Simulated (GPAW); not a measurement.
# 1T-HfS2 monolayer in an electric field

Aim: the dipole that a field along the normal induces in 1T-HfS2 monolayer.

Program: GPAW 26.7.0. Level of theory: GPAW, PAW setups; layer in a repeated cell with vacuum, relaxation of atoms and in-plane cell, in the first sound run; inputs show where later runs differ. Results are calculated unless marked as measured.

### Step 1. Set-up

The cell holds 3 atoms: 2 S and 1 Hf. Cell: a = 3.640 Å, b = 3.640 Å, c = 21.212 Å, α = 90.0°, β = 90.0°, γ = 120.0°. Vacuum lies along c.

### Step 2. Relaxation

The atoms are relaxed first, since the surface dipole, and with it the work function, follows the positions of the outer layers.

run.py

```python
import json
import numpy as np
from ase import Atoms
from ase.filters import FrechetCellFilter
from ase.optimize import BFGS
from gpaw import GPAW, PW

slab = Atoms(
    ['S', 'Hf', 'S'],
    positions=[
        [1.82000, 1.05078, 9.00000],
        [0.00000, 0.00000, 10.60608],
        [-0.00000, 2.10155, 12.21216]],
    cell=[[3.64, 0.0, 0.0], [-1.82, 3.15233, 0.0], [0.0, 0.0, 21.2122]],
    pbc=[True, True, True])

slab.calc = GPAW(mode=PW(600), xc='PBE', kpts={'size': (9, 9, 1), 'gamma': True},
                 occupations={'name': 'fermi-dirac', 'width': 0.05}, nbands='160%',
                 convergence={'density': 1e-05}, maxiter=200,
                 symmetry={'tolerance': 1e-3}, txt='slab.txt')
result = {}
# The in-plane cell is free; stress needs a cell that repeats along all three vectors
path = []
opt = BFGS(FrechetCellFilter(slab, mask=[1, 1, 0, 0, 0, 1]), maxstep=0.2)
opt.attach(lambda: path.append((slab.get_potential_energy(), slab.positions.tolist(), slab.get_forces().tolist())))
result['relaxed'] = bool(opt.run(fmax=0.02, steps=45))
result['path'] = path
result['cell'] = slab.cell.tolist()
print('in-plane lattice', slab.cell.cellpar().round(4)[[0, 1, 5]])
energy = slab.get_potential_energy()
fermi = slab.calc.get_fermi_level()
v = slab.calc.get_electrostatic_potential().mean((0, 1)) - fermi
n = slab.calc.get_pseudo_density().mean((0, 1))
L = slab.cell[2, 2]
z = np.arange(len(v)) * L / len(v)
low, high = slab.positions[:, 2].min(), slab.positions[:, 2].max()
below, above = np.interp([low - 6.8, high + 6.8], z, v)
slopes = [np.interp(x, z, np.gradient(v, z)) for x in (low - 6.8, high + 6.8)]
eps = np.array([[slab.calc.get_eigenvalues(k, s) for k in range(len(slab.calc.get_ibz_k_points()))]
                for s in range(slab.calc.get_number_of_spins())]) - fermi
top, bottom = eps[eps < 0].max(), eps[eps > 0].min()
dipole = slab.get_dipole_moment()[2]
print(f'energy {energy:.4f} eV, Fermi level {fermi:.4f} eV, dipole {dipole:.5f} e A')
print(f'potential 6.8 A off the faces, from the Fermi level: lower {below:.4f} eV, upper {above:.4f} eV')
print(f'slope of the potential there: lower {slopes[0]:.5f}, upper {slopes[1]:.5f} eV/A')
print(f'nearest levels on the mesh: {top:.4f} and {bottom:.4f} eV')
print('magnetic moment', round(slab.get_magnetic_moment(), 3))
result.update(energy=energy, fermi=fermi, dipole=dipole, below=below, above=above, slopes=slopes, edges=[top, bottom],
              z=z.tolist(), v=v.tolist(), n=n.tolist(), positions=slab.positions.tolist(),
              forces=slab.get_forces(apply_constraint=False).tolist(), moments=slab.get_magnetic_moments().tolist())
json.dump(result, open('result.json', 'w'))
```

Started as:

```bash
OMP_NUM_THREADS=1 OPENBLAS_NUM_THREADS=1 python run.py
```

What it wrote:

```text
Step          Energy          fmax
BFGS:    0      -20.179489        1.672309
BFGS:    1      -20.264987        1.386770
BFGS:    2      -20.413675        0.509166
BFGS:    3      -20.421302        0.311981
BFGS:    4      -20.426653        0.217710
BFGS:    5      -20.439861        0.164474
BFGS:    6      -20.442520        0.068965
BFGS:    7      -20.442938        0.009000
in-plane lattice [  3.653   3.653 120.   ]
energy -20.4429 eV, Fermi level -2.6121 eV, dipole -0.00049 e A
potential 6.8 A off the faces, from the Fermi level: lower 5.7827 eV, upper 5.7841 eV
slope of the potential there: lower -0.00028, upper -0.00031 eV/A
nearest levels on the mesh: -0.6396 and 0.6966 eV
magnetic moment 0.0
```

Run time: 4 min. Hardware: 1 thread of Arm Neoverse V2, shared host; peak memory 0.39 GiB.

Numbers from this step:

```yaml
dipole_along_the_normal: -4.86e-4 e·Å
levels_nearest_the_fermi_level_on_the_mesh: -0.6396, 0.6966 eV from the Fermi level
```

Table of electrostatic potential energy of an electron (without an applied field's), less the Fermi level, planar mean by z:

```
z (Å)  electrostatic potential energy of an electron (without an applied field's), less the Fermi level, planar mean (eV)
  0.0                                                                                                                5.78
  0.5                                                                                                                5.78
  1.0                                                                                                                5.78
  1.5                                                                                                                5.78
  2.0                                                                                                                5.78
  2.5                                                                                                                5.78
  3.0                                                                                                                5.78
  3.5                                                                                                                5.78
  4.0                                                                                                                5.78
  4.5                                                                                                                5.78
  5.0                                                                                                                5.78
  5.5                                                                                                                5.78
  6.0                                                                                                                5.78
  6.5                                                                                                                5.77
  7.0                                                                                                                5.74
  7.5                                                                                                                5.57
  8.0                                                                                                                4.75
  8.5                                                                                                               0.888
  9.0                                                                                                               -11.2
  9.5                                                                                                               -8.92
 10.0                                                                                                               -7.91
 10.5                                                                                                               -16.7
 11.0                                                                                                               -11.8
 11.5                                                                                                               -6.41
 12.0                                                                                                               -13.5
 12.5                                                                                                               -3.21
 13.0                                                                                                                3.78
 13.5                                                                                                                5.38
 14.0                                                                                                                5.70
 14.5                                                                                                                5.77
 15.0                                                                                                                5.78
 15.5                                                                                                                5.78
 16.0                                                                                                                5.78
 16.5                                                                                                                5.78
 17.0                                                                                                                5.78
 17.5                                                                                                                5.78
 18.0                                                                                                                5.78
 18.5                                                                                                                5.78
 19.0                                                                                                                5.78
 19.5                                                                                                                5.78
 20.0                                                                                                                5.78
 20.5                                                                                                                5.78
 21.0                                                                                                                5.78
```

The pseudo valence density, planar mean by z:

z (Å), pseudo valence density, planar mean (e/Å³) and a bar:
```
        5      0.000 
        6      0.000 
        7      0.002 
        8      0.059 ###
        9      0.326 ################
       10      0.462 #######################
       11      0.608 ##############################
       12      0.337 #################
       13      0.109 #####
       14      0.005 
       15      0.000 
       16      0.000
```

The relaxation lowered the energy of the cell by 0.263 eV (energies extrapolated to zero smearing; the optimiser's log prints free energies). The largest force left on a free atom is 0.0075 eV/Å.

### Step 3. Plane waves, PBE

With the geometry fixed, the planar mean of the potential gives the vacuum level on each side.

This step: GPAW, PAW setups; slab in vacuum (GPAW 26.7.0).

The cell differs from the one that the last finished run ended in (c 21.212 → 20.896 Å).

Edit run.py of step 2 so:

```diff
@@ -3,4 +3,2 @@
 from ase import Atoms
-from ase.filters import FrechetCellFilter
-from ase.optimize import BFGS
 from gpaw import GPAW, PW
@@ -10,21 +8,14 @@
     positions=[
-        [1.82000, 1.05078, 9.00000],
-        [0.00000, 0.00000, 10.60608],
-        [-0.00000, 2.10155, 12.21216]],
-    cell=[[3.64, 0.0, 0.0], [-1.82, 3.15233, 0.0], [0.0, 0.0, 21.2122]],
-    pbc=[True, True, True])
+        [1.82652, 1.05454, 9.00000],
+        [-0.00000, 0.00000, 10.44824],
+        [0.00000, 2.10908, 11.89649]],
+    cell=[[3.65304, 0.0, 0.0], [-1.82652, 3.16362, 0.0], [0.0, 0.0, 20.8965]],
+    pbc=[True, True, False])
 
-slab.calc = GPAW(mode=PW(600), xc='PBE', kpts={'size': (9, 9, 1), 'gamma': True},
+slab.calc = GPAW(mode=PW(400), xc='PBE', kpts={'size': (9, 9, 1), 'gamma': True},
                  occupations={'name': 'fermi-dirac', 'width': 0.05}, nbands='160%',
                  convergence={'density': 1e-05}, maxiter=200,
+                 poissonsolver={'dipolelayer': 'xy'},
                  symmetry={'tolerance': 1e-3}, txt='slab.txt')
 result = {}
-# The in-plane cell is free; stress needs a cell that repeats along all three vectors
-path = []
-opt = BFGS(FrechetCellFilter(slab, mask=[1, 1, 0, 0, 0, 1]), maxstep=0.2)
-opt.attach(lambda: path.append((slab.get_potential_energy(), slab.positions.tolist(), slab.get_forces().tolist())))
-result['relaxed'] = bool(opt.run(fmax=0.02, steps=45))
-result['path'] = path
-result['cell'] = slab.cell.tolist()
-print('in-plane lattice', slab.cell.cellpar().round(4)[[0, 1, 5]])
 energy = slab.get_potential_energy()
```

What it wrote:

```text
energy -20.4190 eV, Fermi level -2.5651 eV, dipole -0.00022 e A
potential 6.8 A off the faces, from the Fermi level: lower 5.7836 eV, upper 5.7857 eV
slope of the potential there: lower 0.00002, upper -0.00002 eV/A
nearest levels on the mesh: -0.6401 and 0.6970 eV
magnetic moment 0.0
```

Run time: 23 s. Hardware: 1 thread; peak memory 0.2 GiB.

Numbers from this step:

```
dipole along the normal                    : -2.19e-4 e·Å
levels nearest the Fermi level on the mesh : -0.6401, 0.6970 eV from the Fermi level
upper work function                        : 5.786 eV
lower work function                        : 5.784 eV
upper ionisation energy                    : 6.426 eV
```

Table of electrostatic potential energy of an electron (without an applied field's), less the Fermi level, planar mean by z:

```
z (Å)  electrostatic potential energy of an electron (without an applied field's), less the Fermi level, planar mean (eV)
  0.0                                                                                                                5.78
  0.5                                                                                                                5.78
  1.0                                                                                                                5.78
  1.5                                                                                                                5.78
  2.0                                                                                                                5.78
  2.5                                                                                                                5.78
  3.0                                                                                                                5.78
  3.5                                                                                                                5.78
  4.0                                                                                                                5.78
  4.5                                                                                                                5.78
  5.0                                                                                                                5.78
  5.5                                                                                                                5.78
  6.0                                                                                                                5.78
  6.5                                                                                                                5.77
  7.0                                                                                                                5.71
  7.5                                                                                                                5.44
  8.0                                                                                                                4.09
  8.5                                                                                                               -1.97
  9.0                                                                                                               -13.4
  9.5                                                                                                               -6.77
 10.0                                                                                                               -10.7
 10.5                                                                                                               -17.1
 11.0                                                                                                               -8.77
 11.5                                                                                                               -8.01
 12.0                                                                                                               -12.2
 12.5                                                                                                              0.0202
 13.0                                                                                                                4.57
 13.5                                                                                                                5.54
 14.0                                                                                                                5.73
 14.5                                                                                                                5.78
 15.0                                                                                                                5.78
 15.5                                                                                                                5.79
 16.0                                                                                                                5.79
 16.5                                                                                                                5.79
 17.0                                                                                                                5.79
 17.5                                                                                                                5.79
 18.0                                                                                                                5.79
 18.5                                                                                                                5.79
 19.0                                                                                                                5.79
 19.5                                                                                                                5.79
 20.0                                                                                                                5.79
 20.5                                                                                                                5.79
```

Pseudo valence density, planar mean against z:

```
z (Å)  pseudo valence density, planar mean (e/Å³)
    5                                      7.7e-6
    6                                      1.7e-4
    7                                     0.00399
    8                                      0.0950
    9                                       0.331
   10                                       0.557
   11                                       0.494
   12                                       0.324
   13                                      0.0677
   14                                     0.00294
   15                                      1.2e-4
   16                                      5.3e-6
```

The layer is gapped, so the Fermi level lies somewhere inside the gap, set by smearing and numerics, and these work functions are no property of the material; the band edges below the vacuum level are. The potential is flat to 1.9e-5 eV/Å where it is read, so the vacuum is wide enough.

[end of part 1 of 3]

[Logs are printed without paths, hosts, clocks, repeated set-up lines and the standing remarks that a program may print on its own settings, such as how far it seeks lower states.]

[Hosts, paths, dates, database ids (printed as entryN), source tags and the programs' standing remarks are cut or masked in the printed files.]
